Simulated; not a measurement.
# What CsPbCl3 (model cell, started as cubic perovskite with Pb in the octahedra) distorts into, part 3 of 3

Aim: this structure of CsPbCl3 (model cell, started as cubic perovskite with Pb in the octahedra) is to be tested for unstable modes, and one is followed downhill.

DFT PBEsol, scalar-relativistic, plane waves, PAW.

So far. Step 4 (The mode frozen in, largest atomic shift 0.22 Å): The run ends at a pressure of 0.04 GPa, with forces up to 0.026 eV/Å. Step 5 (Energy along the mode, all amplitudes (two of the runs …): The lowest of the steps tried is at 0.22 Å, 1.13 meV/atom below the parent; the bottom of the well need not coincide with a step. The relaxed cell has a = 5.623, c = 5.659 Å (conventional setting).

## Step 7: Modes of the new phase

A relaxed structure may still be a saddle point, so its zone-centre modes are computed. The response to a homogeneous field gives the Born charges and the dielectric tensor, and its change with displacement the Raman tensors.

input.yaml reads:

```yaml
crystal:
  lattice:
    - [5.6234069769, 0.0, 0.0]
    - [0.0, 5.6586463795, 0.0]
    - [0.0, 0.0, 5.6234069769]
  atoms:
    - { symbol: Cs, position: [0.0, -0.04521029, 0.0] }
    - { symbol: Pb, position: [0.5, 0.5085948016, 0.5] }
    - { symbol: Cl, position: [0.5, 0.5431624994, 0.0] }
    - { symbol: Cl, position: [0.5, 0.0084259608, 0.5] }
    - { symbol: Cl, position: [0.0, 0.5431624994, 0.5] }
kpoints:
  mp_grid: { grid: [4, 4, 4] }
hamiltonian:
  xc: pbesol
scf:
  occupations: { method: fixed }
output:
  eigenvalues: true
phonons:
  method: dfpt
  dielectric: true
  rigid_motions: translations
  raman: true
```

Started as:

```console
$ dft run input.yaml --threads 8 --pin off --max-ram 14336MiB --backend cpu --events-out ev --progress --plain --runs-dir out
```

Numbers of over 12 decimals in the logs are rounded to 6 here.

The program printed:

```text
[...]
Crystal: 5 atoms, lattice volume = 178.942 Å³
Basis set: ecut = 420 eV, 3463 PW (Γ), exchange–correlation on 80×80×80 points (8 copies of the dense FFT grid, shifted against one another)
Bands: 27, of which v1, the nominal top of the filled ones, is band 22 counted from 1 (21 counted from 0)
Symmetry: 8 space group operations
k-points: 36 of 64 (irreducible under 1 space group operation, time reversal used)
[...]
SCF iter   1: F=—  HF=-20530.617316 eV  |F-HF|=—  |Δ(HF+E_count)|=         —  Δρ=2.98e-3  dr2=2.50e-2  ethr=1.77e-3  ⟨swp⟩=5.0  Hψ=4039  notcnv=0  defer=100
[...]
SCF iter   9: F=-20530.609172 eV  HF=-20530.609172 eV  |F-HF|=1.46e-11  |Δ(HF+E_count)|=  1.02e-10  Δρ=5.61e-8  dr2=8.01e-12  ethr=1.00e-12  ⟨swp⟩=14.5  Hψ=7144  notcnv=0
SCF 1 converged in 9 iterations: F = -20530.609172 eV  dr2 = 8.01e-12
[...]
Bands: 23, of which v1, the nominal top of the filled ones, is band 22 counted from 1 (21 counted from 0)
k-points: 75
[...]
Eigensolver: Dense (75 Hₖ)
SCF iter   1: F=—  HF=-20530.618166 eV  |F-HF|=—  |Δ(HF+E_count)|=         —  Δρ=3.46e-4  dr2=2.02e-4  ethr=1.00e-1
[...]
SCF iter   7: F=-20530.618115 eV  HF=-20530.618115 eV  |F-HF|=2.55e-11  |Δ(HF+E_count)|=   1.07e-9  Δρ=1.49e-7  dr2=5.27e-11  ethr=2.05e-12
SCF 1 converged in 7 iterations: F = -20530.618115 eV  dr2 = 5.27e-11
[...]
WARN: field response: the Raman tensors and χ⁽²⁾ stand inside a basis, whose 10×10×10 points do not settle the susceptibility there: take them as unconverged, whatever they are read to err by, and compare with a denser kpoints.mp_grid
[...]
SCF converged after 9 iterations
Free energy (F): -20530.609172 eV
[...]
Internal energy: -20530.609172 eV  (E = F + TS)
E sigma→0 (E₀):  -20530.609172 eV
Fermi energy:    3.595250 eV
[...]
--- Band table (eV; the first three rows and the last of 36) ---
  k-point 0: bands = [... 18 lower, 1.2256, 1.3437, 1.3859, 1.3859, 7.1014, 8.2219, 8.2503, 8.9359, ... 1 higher]
  k-point 1: bands = [... 18 lower, 1.2283, 1.2842, 1.3453, 1.4874, 7.5594, 8.1584, 8.5525, 8.6854, ... 1 higher]
  k-point 2: bands = [... 18 lower, 1.2551, 1.2750, 1.3040, 2.0969, 6.7022, 8.3929, 8.7746, 8.9408, ... 1 higher]
  k-point 35: bands = [... 18 lower, 1.6081, 1.6817, 1.6817, 3.5953, 5.6450, 5.6450, 5.7524, 8.8324, ... 1 higher]
[...]
k mesh reduced under 1 symmetry operation, with k and −k counted as one. Each operation leaves every solved perturbation unchanged. A smaller set is not considered because the run solves the response to a homogeneous field
  ASR residual: 9.522e-5 → 0.000e0 eV/Å²; symmetrization residual: 1.976e-5 eV/Å²
  ASR residual per site (eV/Å²): 2.16e-5 8.77e-5 1.38e-5 9.52e-5 1.38e-5
[...]
ε∞ (high-frequency dielectric tensor):
        3.949498    -0.000000     0.000000
       -0.000000     3.976307     0.000000
        0.000000     0.000000     3.949498
[...]
Born effective charges Z* (e; rows j = field, columns β = displacement):
    site 0:
         1.32916   -0.00000    0.00000
        -0.00000    1.25654    0.00000
         0.00000    0.00000    1.32916
    site 1:
         3.90407   -0.00000    0.00000
        -0.00000    3.96051    0.00000
         0.00000    0.00000    3.90407
    site 2:
        -0.75677    0.00000    0.00000
         0.00000   -0.71207    0.00000
         0.00000    0.00000   -3.73946
    site 3:
        -0.73700    0.00000    0.00000
         0.00000   -3.79290    0.00000
         0.00000    0.00000   -0.73700
    site 4:
        -3.73946    0.00000    0.00000
         0.00000   -0.71207    0.00000
         0.00000    0.00000   -0.75677
  Z* charge neutrality: 2.257e-3 e pre-enforcement
  solved inside a basis spanned on kpoints, on 10×10×10 k-points transformed towards the longest dipole, which do not settle them: ε∞ is read to err by 3.0e-2, Z* by 1.1e-1 e (field_mesh: kpoints solves on kpoints); Z* is corrected for what the basis lacks
  Raman tensors (in the event stream and the table raman_tensors.tsv): an entry may err by 5.1e-1 Å², one of the second-order susceptibility by 7.9e-1 pm/V (basis, points and sum rule); their sum over the sites missed zero by 3.562e-4 Å² ahead of its enforcement
  optical modes at Γ without the LO–TO term, one row a degenerate level:
      ω (cm⁻¹)  modes    IR ((D/Å)²/amu)  static Raman (Å⁴/amu)  depolarisation
        -11.67      2             1.1046                 3.0090           0.750
         33.25      1             0.3605                 0.7442           0.005
         40.26      2             0.1487                 3.5972           0.750
         43.65      1             0.0000                18.9508           0.750
         52.50      2             1.3478                 1.6542           0.750
         59.03      1             1.0996                30.2786           0.075
        118.56      1            10.5829                16.5219           0.011
        128.43      2            21.0598                 0.1639           0.750
  optical modes at Γ + LO–TO along q̂ = [1.0000, 0.0000, 0.0000]:
      ω (cm⁻¹)  modes    IR ((D/Å)²/amu)  static Raman (Å⁴/amu)  depolarisation
        -11.67      1             0.5523                 1.5045           0.750
         16.90      1             0.0333                 1.4337           0.750
         33.25      1             0.3605                 0.7442           0.005
         40.26      1             0.0744                 1.7986           0.750
         40.94      1             0.0043                 1.8233           0.750
         43.65      1             0.0000                18.9508           0.750
         52.50      1             0.6739                 0.8271           0.750
         58.89      1             0.0755                 0.8783           0.750
         59.03      1             1.0996                30.2786           0.075
        118.56      1            10.5829                16.5219           0.011
        128.43      1            10.5299                 0.0819           0.750
        225.85      1            11.7174                 2.4447           0.750
  optical modes at Γ + LO–TO along q̂ = [0.0000, 1.0000, 0.0000]:
      ω (cm⁻¹)  modes    IR ((D/Å)²/amu)  static Raman (Å⁴/amu)  depolarisation
        -11.67      2             1.1046                 3.0090           0.750
         36.34      1             0.0138                 0.1780           0.205
         40.26      2             0.1487                 3.5972           0.750
         43.65      1             0.0000                18.9508           0.750
         52.50      2             1.3478                 1.6542           0.750
         65.76      1             0.0653                39.7290           0.052
        128.43      2            21.0598                 0.1639           0.750
        221.59      1            11.9639                21.1938           0.326
  optical modes at Γ + LO–TO along q̂ = [0.0000, 0.0000, 1.0000]:
      ω (cm⁻¹)  modes    IR ((D/Å)²/amu)  static Raman (Å⁴/amu)  depolarisation
        -11.67      1             0.5523                 1.5045           0.750
         16.90      1             0.0333                 1.4337           0.750
         33.25      1             0.3605                 0.7442           0.005
         40.26      1             0.0744                 1.7986           0.750
         40.94      1             0.0043                 1.8233           0.750
         43.65      1             0.0000                18.9508           0.750
         52.50      1             0.6739                 0.8271           0.750
         58.89      1             0.0755                 0.8783           0.750
         59.03      1             1.0996                30.2786           0.075
        118.56      1            10.5829                16.5219           0.011
        128.43      1            10.5299                 0.0819           0.750
        225.85      1            11.7174                 2.4447           0.750
```

It took 12 min on 8 threads of AMD EPYC 7R43, shared host; peak memory 3.7 GiB; 47 min of CPU time.

Numbers from this step:

```
sum-rule residual before enforcement                    : 9.52e-5 eV/Å²
miss of the charge sum rule                             : 0.002257 e
estimated error of the dielectric tensor                : 0.03035
estimated error of the Born charges                     : 0.1087 e
point group                                             : 4mm
highest optical mode at the zone centre (no LO-TO term) : 128.4 cm⁻¹
lowest optical zone-centre mode                         : -11.67 cm⁻¹
mean high-frequency dielectric constant                 : 3.958
largest Born charge (third of the trace)                : 3.923 e
top of the zone-centre spectrum with the field          : 225.8 cm⁻¹
```

Without the LO-TO term. Patterns of degenerate modes are one choice out of their space. Modes at Γ, with each element's share of the kinetic energy (negative means imaginary):

| mode | frequency (cm⁻¹) | symmetry | Cs % | Pb % | Cl % |
| --- | --- | --- | --- | --- | --- |
| 1 | -11.7 | E | 40 | 4 | 56 |
| 2 | -11.7 | E | 40 | 4 | 56 |
| 3 | 0.0 | acoustic | 30 | 46 | 24 |
| 4 | 0.0 | acoustic | 30 | 46 | 24 |
| 5 | 0.0 | acoustic | 30 | 46 | 24 |
| 6 | 33.2 | A1 | 70 | 18 | 12 |
| 7 | 40.3 | E | 28 | 10 | 62 |
| 8 | 40.3 | E | 28 | 10 | 62 |
| 9 | 43.6 | B1 | 0 | 0 | 100 |
| 10 | 52.5 | E | 2 | 27 | 70 |
| 11 | 52.5 | E | 2 | 27 | 70 |
| 12 | 59.0 | A1 | 0 | 25 | 75 |
| 13 | 118.6 | A1 | 0 | 10 | 89 |
| 14 | 128.4 | E | 0 | 12 | 88 |
| 15 | 128.4 | E | 0 | 12 | 88 |

Displacements in mode 6 (33.2 cm⁻¹), the largest set to 1:
```
Cs1  0.00  1.00  0.00
Pb2  0.00 -0.41  0.00
Cl3  0.00 -0.50  0.00
Cl4  0.00 -0.36  0.00
Cl5  0.00 -0.50  0.00
```

Displacements in mode 10 (52.5 cm⁻¹), the largest set to 1:
```
Cs1  0.01  0.00  0.11
Pb2 -0.03  0.00 -0.30
Cl3  0.09  0.00 -0.20
Cl4  0.05  0.00  0.53
Cl5 -0.02  0.00  1.00
```

High-frequency dielectric tensor, which the program warns is not settled by the k meshes in reach. Tensor:

|  | x | y | z |
| --- | --- | --- | --- |
| x | 3.95 | 0 | 0 |
| y | 0 | 3.976 | 0 |
| z | 0 | 0 | 3.95 |

Optical modes at the zone centre, without and with the macroscopic field of the longitudinal modes; each column is sorted by frequency, so a row need not hold one and the same mode. Modes with and without the field, by row:

| rank among optical modes | no field (cm⁻¹) | q along (1, 0, 0) (cm⁻¹) | q along (0, 1, 0) (cm⁻¹) |
| --- | --- | --- | --- |
| 1 | -11.7 | -11.7 | -11.7 |
| 2 | -11.7 | 16.9 | -11.7 |
| 3 | 33.2 | 33.2 | 36.3 |
| 4 | 40.3 | 40.3 | 40.3 |
| 5 | 40.3 | 40.9 | 40.3 |
| 6 | 43.6 | 43.6 | 43.6 |
| 7 | 52.5 | 52.5 | 52.5 |
| 8 | 52.5 | 58.9 | 52.5 |
| 9 | 59 | 59 | 65.8 |
| 10 | 118.6 | 118.6 | 128.4 |
| 11 | 128.4 | 128.4 | 128.4 |
| 12 | 128.4 | 225.8 | 221.6 |

Born charge (rows field, columns displacement) (e), principal values of the symmetric part by kind of site:

| atom | atoms with these values | low | middle | high | mean |
| --- | --- | --- | --- | --- | --- |
| Cs1 | 1 | 1.26 | 1.33 | 1.33 | 1.30 |
| Pb2 | 1 | 3.90 | 3.90 | 3.96 | 3.92 |
| Cl3 | 2 | -3.74 | -0.76 | -0.71 | -1.74 |
| Cl4 | 1 | -3.79 | -0.74 | -0.74 | -1.76 |

In full for Cl3:

```
-0.76  0.00  0.00
 0.00 -0.71  0.00
 0.00  0.00 -3.74
```

Transverse modes; imaginary modes are left out. Lines of the infrared spectrum (strongest = 100):

| position (cm⁻¹) | label | relative intensity |
| --- | --- | --- |
| 33 | A1 | 1.7 |
| 40 | E | 0.7 |
| 44 | B1 | 0.0 |
| 52 | E | 6.4 |
| 59 | A1 | 5.2 |
| 119 | A1 | 50 |
| 128 | E | 100 |

Activity x (w_L - w)^4 (n + 1)/w, 532 nm, 300 K; imaginary modes are left out; the log calls the Raman tensors unconverged in the k mesh, so the heights are rough; the tensors are static ones, while 532 nm light lies above the computed direct gap, where resonance would change the heights; modes without the macroscopic field alone. Lines of the Raman spectrum (strongest = 100):

| position (cm⁻¹) | label | relative intensity |
| --- | --- | --- |
| 33 | A1 | 6.6 |
| 40 | E | 22 |
| 44 | B1 | 100 |
| 52 | E | 6.1 |
| 59 | A1 | 90 |
| 119 | A1 | 14 |
| 128 | E | 0.1 |

Before it was imposed, the acoustic sum rule was missed by 9.5e-5 eV/Å² and the charge sum rule by 0.0023 e. Small misses are needed for a sound result but don't prove that mesh and cutoff are converged. The lowest optical mode is imaginary, 11.7i cm⁻¹, so the energy falls along it.

The log warns of the k mesh: “the force constants stand on the 4×4×4 k-mesh, whose period is 9.58 times the interband length at k = (-0.5000, -0.5000, -0.5000), direct gap 2.050 eV, under 14: take them and everything formed from them as unconverged”.

## Step 8: Results

| Quantity | Value |
| --- | --- |
| unstable mode of the parent | q = (0, 0, 0), 26i cm⁻¹ |
| depth at the lowest point sampled | 1.13 meV/atom |
| largest atomic shift at that point | 0.22 Å |
| space group reached (within 0.01 Å) | P4mm |
| energy gained over the parent (first relaxation, on the mesh of the frozen mode) | 1.56 meV/atom |
| volume per atom, phase reached | 35.8 Å³ |
| gap on the k-mesh, phase reached | 2.05 eV |
| lowest optical zone-centre mode, phase reached | -11.7 cm⁻¹ |
| highest optical mode at the zone centre (no LO-TO term), phase reached | 128 cm⁻¹ |

What this shows: Along this mode the structure falls into P4mm, 1.56 meV/atom below the parent. At the parent's cell the well is 1.127 meV/atom deep on the steps tried, with its lowest point at a shift of 0.22 Å. Relaxing atoms and cell changes the gain by +0.43 meV/atom against the lowest step (energies at zero smearing). The new phase still has an imaginary mode at the zone centre of its cell, so it is a saddle point on the way to a lower structure. Of the 5 patterns followed to their end from this parent, this one reaches the lowest energy. Another end point lies within 1 meV/atom; how such a difference moves with mesh and cutoff was not tested. Each path keeps the symmetry of its pattern, so a lower phase may lie along a pattern not tried. With the field response the log warns that the k mesh is coarse for the force constants too, so the frequencies may not be converged. The q mesh is too sparse to interpolate, so only the solved wavevectors are given. In at least one run the field response is not settled by the k meshes in reach, so its dielectric tensor, Born charges and longitudinal modes are rough. The program warns that the Raman tensors are not converged in the k mesh, so the intensities are rough. Spin-orbit coupling is left out, which can matter for the heavy elements here. The starting cell was built on a prototype and not taken from a measurement, so the phase need not exist.

[Logs are printed without paths, hosts, clocks, repeated set-up lines and the standing remarks that a program may print on its own settings, such as how far it seeks lower states.]

[Hosts, paths, dates, database ids (printed as entryN), source tags and the programs' standing remarks are cut or masked in the printed files.]
